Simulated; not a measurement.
**How well the gap of Sb (honeycomb multilayer) can be computed**

Aim: a best estimate of the quasiparticle gap of Sb (honeycomb multilayer), with each correction and its cost laid out.

Method: density functionals, hybrids, G0W0, plane waves, PAW.

**1. Set-up**

The cell holds 4 atoms: 4 Sb. Its edges and angles: a = 4.078 Å, b = 4.078 Å, c = 37.800 Å, α = 90.0°, β = 90.0°, γ = 120.0°. Regions: layer 1 (Sb-hc), 2 atoms (2 Sb); layer 2 (Sb-hc), 2 atoms (2 Sb). Vacuum lies along c.

The structure was relaxed with PBE-D3(BJ). The runs that relaxed it are not among those shown. Spin-orbit coupling is left out unless a step names it. The Coulomb interaction is cut off across the vacuum.

**2. PBE bands**

Levels along a band path, at the cheap level, show where the edges lie and whether the meshes to come will hold them.

This step: DFT, PBE, plane waves, PAW; PAW set soft_1.

Contents of input.yaml:

```yaml
crystal:
  lattice:
    - [4.078463948, 0.0, 0.0]
    - [-2.039231974, 3.5320533874, 0.0]
    - [0.0, 0.0, 37.8]
  atoms:
    - { symbol: Sb, position: [0.3333333333, 0.6666666667, 0.4468740392] }
    - { symbol: Sb, position: [0.6666666667, 0.3333333333, 0.4033444523] }
    - { symbol: Sb, position: [0.6666666667, 0.3333333333, 0.5966555477] }
    - { symbol: Sb, position: [0.3333333333, 0.6666666667, 0.5531259608] }
  periodic: [true, true, false]
kpoints:
  mp_grid: { grid: [6, 6, 1] }
  band_path:
    path:
      - [0, 0, 0]
      - [0.5, 0, 0]
      - [0.3333333333333, 0.3333333333333, 0]
      - [0, 0, 0]
    npoints: 10
hamiltonian:
  xc: pbe
  pseudopotentials: { kind: paw, paw: { folder: soft_1 } }
scf:
  occupations: { method: fermi_dirac, width: 0.02 }
  n_extra_bands: 5
output:
  eigenvalues: true
  write_density: true
  write_potential: true
  elf: true
  volumetric_format: npy
```

Started as:

```
$ dft run input.yaml --threads 4 --pin off --max-ram 17510MiB --backend cpu --events-out ev --progress --plain --runs-dir out
```

Numbers of over 12 decimals in the logs are rounded to 6 here.

What it wrote:

```text
scf.n_extra_bands = 5 over 30 filled bands (N_el = 60.0): the run solves 35 bands
Engine: dft, aarch64-unknown-linux-gnu
Pseudopotentials: kind: paw
Pseudopotential: Sb, paw, valence charge 15, recommended cutoff 420 eV (normal), soft_1/Sb.paw
Functional definition: PBE
  parameter kappa = 0.804
  parameter beta = 0.066725
  exchange = pbe_x(kappa = kappa, mu = beta*pi^2/3)
  correlation = pbe_c(beta = beta)
Crystal: 4 atoms, lattice volume = 544.522 Å³
Basis set: ecut = 420 eV, 10591 PW (Γ)
Bands: 35, of which v1, the nominal top of the filled ones, is band 30 counted from 1 (29 counted from 0)
Symmetry: 12 space group operations
Space group: P-6m2 (ITA 187), of the structure as read, at distance tolerance 8.2e-5 Å
k-points: 7 of 36 (time reversal used)
Non-local potential: Sb, projectors of the file, l = 0: 2, l = 1: 2, l = 2: 2, l = 3: 1
PAW form: soft (Blöchl's): semilocal exchange-correlation on the pseudo side does not see the compensation charge
PAW one-centre angular grid: Sb, 590 points (default); XC on 64 Gauss nodes
Initial density: superposition of atomic densities (neutral atoms: chi_scale 0, normalization atom)
Initial wavefunctions: pseudopotential atomic-orbital guess
Functional: x = pbe(κ = 0.804, μ = 0.219515), c = pbe(β = 0.066725)
iter 1 solved again at ethr=8.11e-4 eV; its pass at ethr=3.10e-3 eV (dr2=4.86e-1 eV) is discarded
SCF iter   1: F=—  HF=-25937.971853 eV  |F-HF|=—  |Δ(HF+E_count)|=         —  Δρ=9.20e-3  dr2=4.88e-1  ethr=8.11e-4  ⟨swp⟩=2.0  Hψ=1801  notcnv=0
preconditioner: auto → Resta (q_TF=auto, 1.889 Å⁻¹)  ε∞=2.0  [insulator: Δε(μ)=1.015 eV  Ē_g=7.160 eV  σ=0.020 eV  W_gap=1.00  n_scr=64 (ndim 8)  ℏωp=7.1 eV  f_vac=0.692  D(μ)=0.00/eV (n_scr^D=0)  ε∞_Penn≈2.0  vacuum switching on, ρ_ref=3.7e-3 e/Å³]
SCF iter   2: F=—  HF=-25937.921025 eV  |F-HF|=—  |Δ(HF+E_count)|=   5.08e-2  Δρ=5.00e-3  dr2=1.36e-1  ethr=8.11e-4  ⟨swp⟩=2.7  Hψ=317  notcnv=0
SCF iter   3: F=—  HF=-25937.912549 eV  |F-HF|=—  |Δ(HF+E_count)|=   8.48e-3  Δρ=7.20e-4  dr2=1.75e-2  ethr=2.27e-4  ⟨swp⟩=3.6  Hψ=448  notcnv=0
SCF iter   4: F=—  HF=-25937.911605 eV  |F-HF|=—  |Δ(HF+E_count)|=   9.44e-4  Δρ=4.98e-4  dr2=6.64e-3  ethr=2.92e-5  ⟨swp⟩=4.0  Hψ=397  notcnv=0
SCF iter   5: F=—  HF=-25937.911487 eV  |F-HF|=—  |Δ(HF+E_count)|=   1.18e-4  Δρ=1.57e-4  dr2=5.05e-4  ethr=1.11e-5  ⟨swp⟩=2.4  Hψ=318  notcnv=0
SCF iter   6: F=—  HF=-25937.911545 eV  |F-HF|=—  |Δ(HF+E_count)|=   5.80e-5  Δρ=3.91e-5  dr2=6.01e-5  ethr=8.41e-7  ⟨swp⟩=2.4  Hψ=310  notcnv=0
SCF iter   7: F=—  HF=-25937.911650 eV  |F-HF|=—  |Δ(HF+E_count)|=   1.05e-4  Δρ=8.61e-6  dr2=6.24e-7  ethr=1.00e-7  ⟨swp⟩=2.9  Hψ=427  notcnv=0
SCF iter   8: F=-25937.911651 eV  HF=-25937.911651 eV  |F-HF|=2.40e-9  |Δ(HF+E_count)|=   1.03e-6  Δρ=2.54e-6  dr2=5.36e-8  ethr=1.67e-10  ⟨swp⟩=9.3  Hψ=1091  notcnv=0
SCF 1 converged in 8 iterations: F = -25937.911651 eV  dr2 = 5.36e-8
[...]
NSCF: frozen V_eff on 31 k-points
WARN: The output density's exchange-correlation potential varies sharply where the density is thin. Do not read a vacuum level from v_tot or v_xc, or from such a field of the output density. On a cell that repeats whose density bears no net charge and no dipole along the vacuum's axis use v_es (v_loc + v_h of the components); under efield.dipole_correction with no amplitude use v_es + v_field, which holds any externa [...]
SCF converged after 8 iterations
Free energy (F): -25937.911651 eV
Harris-Foulkes:  -25937.911651 eV  (|F-HF|=2.40e-9)
Internal energy: -25937.911651 eV  (E = F + TS)
E sigma→0 (E₀):  -25937.911651 eV
Fermi energy:    -4.268695 eV
--- Per-component energies (eV) ---
  E_band       = -1515.705549
  E_kinetic    = 649.081035
  E_local      = -143743.129818  (includes V_loc(G=0)·N_el)
  E_nonlocal   = 1558.932999
  E_hartree    = 70903.860872
  E_xc         = -393.494490
  E_vxc        = -360.202903  (∫ρ·V_xc dr)
  E_paw        = -18174.390860  (= ΣΔE_a)
  E_vpaw       = -1428.100891  (= ΣTr[D̂ρ^β])
  E_aug_tail   = 0.000551  (compensation charges beyond the density's cutoff)
  E_ewald      = 63261.228059
  E_smearing   = -0.000000  (= −TS)
  E_closure    = 0.000000  (closes the sum)
  Σ components = -25937.911651   (vs F -25937.911651, Δ=0.00e0)
--- Band table (eV; the first three rows and the last of 7) ---
  k-point 0: bands = [... 26 lower, -4.7701, -4.7701, -4.7161, -4.7161, -3.2116, -2.7701, -2.0156, -2.0156, ... 1 higher]
  k-point 1: bands = [... 26 lower, -5.8632, -5.3368, -5.2830, -4.8405, -3.1020, -2.8230, -1.5620, -1.5472, ... 1 higher]
  k-point 2: bands = [... 26 lower, -6.0849, -6.0314, -6.0250, -5.3838, -3.8008, -3.2000, -1.9941, -1.3739, ... 1 higher]
  k-point 6: bands = [... 26 lower, -7.0799, -6.7359, -6.5935, -6.3029, -3.6241, -3.1581, -1.6666, -1.6562, ... 1 higher]
```

It took 9.4 s on 4 threads of Arm Neoverse V1, shared host; peak memory 0.9 GiB.

In the SCF lines HF is the Harris–Foulkes energy and dr2 the Hartree energy of the density residual, in eV; the loop may stop once dr2 is under the threshold and the program's other checks hold. Hψ counts applications of the Hamiltonian.

This step gave:

* filled bands: 30
* gap: 0.9153 eV
* valence top at: Γ
* conduction bottom at: k = (0.000, 0.333, 0.000)
* least direct gap: 1.352 eV
* cell height: 37.8 Å
* thickness between outer atoms: 7.307 Å
* ionisation potential (top face): 4.716 eV
* electron affinity (top face): 3.801 eV

The gap is indirect, with the least direct gap 0.44 eV higher.

Electronic bands along the path, in eV, zero at the top of the highest nominally filled band:

```csv
point,band 27,band 28,band 29,band 30,band 31,band 32,band 33,band 34
Γ,-0.05,-0.05,0.00,0.00,1.50,1.95,2.70,2.70
halfway,-1.12,-1.03,-0.98,-0.26,1.09,1.53,3.21,3.34
M,-1.91,-1.66,-1.60,-1.38,1.38,1.77,1.85,2.84
halfway,-2.42,-2.11,-1.86,-1.36,1.60,2.17,2.62,2.80
K,-2.36,-2.02,-1.88,-1.59,1.09,1.56,3.05,3.06
halfway,-1.98,-1.91,-1.06,-0.25,1.85,2.41,2.53,2.83
Γ,-0.05,-0.05,0.00,0.00,1.50,1.95,2.70,2.70
```

Valence density in the ca plane at fractional y = 0.333, with atoms of Sb within 0.2 Å of it. It is the smooth field of the valence electrons, not physical close to the nuclei.

Ten steps, logarithmic in the rise over the least value, from '0' (0 e/Å³) to '9' (13 e/Å³), each cell a mean:
```
00000001123322111000000001122233210000000000
00000001346542110000000001123466421000000000
00000012479863210000000000123799632100000000
00000012589973210000000000124899742100000000
00000012478863210000000000123688632000000000
00000001245532110000000001122455421000000000
00000000122222211000000011122222210000000000
00000000011112221100000011222111100000000000
00000000000111222110000112221110000000000000
00000000001111222100000112221110000000000000
00000000011112221100000011222111100000000000
```
Columns run along c (16.0 Å, from fractional 0.31 to 0.73 of the cell), rows up along a (4.1 Å). Atoms in or near the plane, at fractional coordinates: Sb at (0.40, 0.67), Sb at (0.60, 0.67).

Electrostatic potential energy in the ca plane at fractional y = 0.333, with atoms of Sb within 0.2 Å of it. With pseudopotentials it is smooth inside the atoms' cores, unlike the true potential.

Ten even steps from '0' (-44 eV) to '9' (0 eV), each cell a mean:
```
99999999876678999999999999988766789999999999
99999998631137899999999999986311379999999999
99999998400005899999999999984000058999999999
99999997300004899999999999983000048999999999
99999998400015899999999999984000158999999999
99999999742247899999999999987422479999999999
99999999877788899999999999988777899999999999
99999999999998888999999998888999999999999999
99999999999998878899999988788999999999999999
99999999999998878899999988788999999999999999
99999999998888888999999998888888999999999999
```
Columns run along c (16.0 Å, from fractional 0.31 to 0.73 of the cell; values clipped at the 3rd and 97th percentile), rows up along a (4.1 Å). Atoms in or near the plane, at fractional coordinates: Sb at (0.40, 0.67), Sb at (0.60, 0.67).

**3. PBE+SOC**

Spin-orbit coupling can split or shift the edges; a non-collinear run measures by how much.

This step: DFT, PBE with spin-orbit coupling, plane waves, PAW; PAW set soft_1.

input.yaml, the sections that differ from step 2:

```yaml
kpoints:
  mp_grid: { grid: [6, 6, 1] }
  band_path:
    path:
      - [0.0, 0.0, 0.0]
      - [0.5, 0.0, 0.0]
      - [0.3333333333, 0.3333333333, 0.0]
      - [0.0, 0.3333333333, 0.0]
      - [0.25, 0.0, 0.0]
    npoints: 1
hamiltonian:
  xc: pbe
  pseudopotentials: { kind: paw_fr, paw: { folder: soft_1 } }
scf:
  occupations: { method: fermi_dirac, width: 0.02 }
  n_extra_bands: 10
magnetization:
  noncollinear: true
  spin_orbit: true
# crystal, output: as in step 2
```

What it wrote:

```text
[...]
non-collinear run that drives no moment, with spin-orbit: no starting moment large enough to seed its density (crystal.atoms[].spin), no starting occupations that ask for one, no magnetisation constraint and no magnetic field, so the semilocal B_xc is pinned to zero
Crystal: 4 atoms, lattice volume = 544.522 Å³
Basis set: ecut = 420 eV, 10591 PW (Γ)
[...]
k-point 0: bands = [... 56 lower, -4.4971, -4.4971, -4.4408, -4.4408, -3.2608, -3.2608, -2.8794, -2.8794, ... 6 higher]
  k-point 1: bands = [... 56 lower, -5.2212, -5.2212, -4.7596, -4.7596, -3.1320, -3.1320, -2.8572, -2.8572, ... 6 higher]
  k-point 2: bands = [... 56 lower, -5.8372, -5.8372, -5.3352, -5.3352, -3.7968, -3.7968, -3.2042, -3.2042, ... 6 higher]
  k-point 6: bands = [... 56 lower, -6.6497, -6.5114, -6.4096, -6.2110, -3.6318, -3.6096, -3.1695, -3.1534, ... 6 higher]
[key lines of the parts left out:]
SCF converged after 8 iterations
Magnetization: |M| = 0.0000 μB,  M = (+0.0000, +0.0000, +0.0000) μB
Free energy (F): -25947.558607 eV
Fermi energy:    -4.136162 eV
```

It took 37 s on 4 threads; peak memory 2.6 GiB.

Numbers from this step:

* gap: 0.6440 eV
* valence top at: Γ
* conduction bottom at: k = (0.000, 0.333, 0.000)
* least direct gap: 1.180 eV
* ionisation potential (top face): 4.441 eV
* electron affinity (top face): 3.797 eV

The gap stands −0.27 eV against PBE.

**4. HSE06**

The screened hybrid is the usual rung above semilocal functionals: a quarter of exact exchange, cut off beyond a few ångström.

This step: DFT, HSE06, plane waves, PAW; PAW set soft_1.

input.yaml: that of step 3 with these lines changed.

```diff
@@ -12,3 +12,3 @@
 kpoints:
-  mp_grid: { grid: [6, 6, 1] }
+  mp_grid: { grid: [3, 3, 1] }
   band_path:
@@ -22,15 +22,8 @@
 hamiltonian:
-  xc: pbe
-  pseudopotentials: { kind: paw_fr, paw: { folder: soft_1 } }
+  xc: hse06
+  pseudopotentials: { kind: paw, paw: { folder: soft_1 } }
 scf:
-  occupations: { method: fermi_dirac, width: 0.02 }
-  n_extra_bands: 10
-magnetization:
-  noncollinear: true
-  spin_orbit: true
+  occupations: { method: fixed }
+  n_extra_bands: 5
 output:
   eigenvalues: true
-  write_density: true
-  write_potential: true
-  elf: true
-  volumetric_format: npy
```

What it wrote:

```text
[...]
davidson cushion auto → on  (no smearing: the cushion is to keep the highest requested band from converging to the state above it; pin scf.eigensolver.cushion to override)
Crystal: 4 atoms, lattice volume = 544.522 Å³
Basis set: ecut = 420 eV, 10591 PW (Γ)
Bands: 35, of which v1, the nominal top of the filled ones, is band 30 counted from 1 (29 counted from 0)
Symmetry: 12 space group operations
[...]
k-points: 3 of 9 (time reversal used)
[...]
Internal energy: -25954.197601 eV  (E = F + TS)
E sigma→0 (E₀):  -25954.197601 eV
Fermi energy:    -4.977972 eV
[...]
--- Band table (eV) ---
  k-point 0: bands = [... 26 lower, -5.0352, -5.0352, -4.9780, -4.9780, -2.7358, -2.2727, -1.6118, -1.6118, ... 1 higher]
  k-point 1: bands = [... 26 lower, -6.4621, -6.4050, -6.3524, -5.6120, -3.5100, -2.8681, -1.5897, -0.9406, ... 1 higher]
  k-point 2: bands = [... 26 lower, -7.5376, -7.1401, -6.9950, -6.6407, -3.3550, -2.8438, -1.2605, -1.2388, ... 1 higher]
  the weakly bound empty levels are not read free of the cell's end (exact_exchange)
[key lines of the parts left out:]
Free energy (F): -25954.197601 eV
```

Run time: 88 s. Hardware: 4 threads; peak memory 3.7 GiB; 5.5 min of CPU time.

Numbers from this step:

| Property | Result |
| --- | --- |
| gap | 1.468 eV |
| valence top at | Γ |
| conduction bottom at | k = (0.000, 0.333, 0.000) |
| least direct gap | 1.865 eV |
| ionisation potential (top face) | 4.978 eV |
| electron affinity (top face) | 3.510 eV |

The gap stands +0.55 eV against PBE.

**5. G0W0, 3×3×1 mesh, 267 empty bands, screening to 36 eV, PAW set soft_1 files**

Now the one-shot GW correction: screening in the RPA, then the self-energy of the levels asked for. This step takes PAW set soft_1 files.

This step: G0W0 on PBE, plane waves, PAW; PAW set soft_1.

input.yaml: that of step 4 with these lines changed.

```diff
@@ -13,12 +13,4 @@
   mp_grid: { grid: [3, 3, 1] }
-  band_path:
-    path:
-      - [0.0, 0.0, 0.0]
-      - [0.5, 0.0, 0.0]
-      - [0.3333333333, 0.3333333333, 0.0]
-      - [0.0, 0.3333333333, 0.0]
-      - [0.25, 0.0, 0.0]
-    npoints: 1
 hamiltonian:
-  xc: hse06
+  xc: pbe
   pseudopotentials: { kind: paw, paw: { folder: soft_1 } }
@@ -26,4 +18,7 @@
   occupations: { method: fixed }
-  n_extra_bands: 5
-output:
-  eigenvalues: true
+gw:
+  n_empty_bands: 267
+  ecut_chi: 36
+  qp_bands: [v2, c2]
+  qp_kpoints: band_edges
+  screening: { model: contour_deformation }
```

What it wrote:

```text
[...]
Crystal: 4 atoms, lattice volume = 544.522 Å³
Basis set: ecut = 420 eV, 10591 PW (Γ)
Bands: 36, of which v1, the nominal top of the filled ones, is band 30 counted from 1 (29 counted from 0)
Symmetry: 12 space group operations
[...]
k-points: 3 of 9 (time reversal used)
[...]
1    31     -3.6297    -7.2420    -3.0930   -10.5012  0.7336    -3.4626    -3.4634  root
     1    32     -3.0258    -7.5221    -3.3526   -11.1611  0.7177    -2.7347    -2.7395  root
     2    29     -6.4241   -14.2750     2.0533   -12.2187  0.6759    -6.4272    -6.4272  root
     2    30     -6.1280   -14.2312     1.7719   -12.5324  0.7033    -6.0550    -6.0549  root
     2    31     -3.4492    -6.5862    -3.1026    -9.8187  0.7286    -3.3188    -3.3193  root
     2    32     -2.9796    -6.9865    -3.2769   -10.4769  0.7102    -2.7613    -2.7661  root
[key lines of the parts left out:]
SCF converged after 8 iterations
Free energy (F): -25937.165783 eV
Fermi energy:    -4.521330 eV
```

It took 43 s on 4 threads; peak memory 2.5 GiB; 2.7 min of CPU time.

Numbers from this step:

* bands summed: 297
* plane waves in the screening matrix: 223
* G0W0 gap on the mesh: 0.9289 eV
* k of the valence top: 0, 0, 0
* k of the conduction bottom: 0, 0.3333, 0
* starting gap on the mesh: 0.8916 eV
* least direct G0W0 gap on the computed points: 1.616 eV

The gap on the mesh goes from 0.89 eV to 0.93 eV, a correction of +0.04 eV. Between the two edge states, bare exchange in place of the xc potential would open the gap by 4.78 eV, and correlation takes back 4.74 eV. The start differs from the 0.92 eV found before because the density comes from another mesh.

(Continued in part 2 of 2.)

[Paths, hosts, dates, memory and timing lines, banners, echoed tables and standing remarks are left out of the program output.]

[Logs are printed without paths, hosts, clocks, repeated set-up lines and the standing remarks that a program may print on its own settings, such as how far it seeks lower states.]

[Runs of the session that timed out or met a known fault of the program may be left out.]

[Cells called generated may have been cut or substituted from an entry of the Crystallography Open Database or the Materials Project.]

[Hosts, paths, dates, database ids (printed as entryN), source tags and the programs' standing remarks are cut or masked in the printed files.]
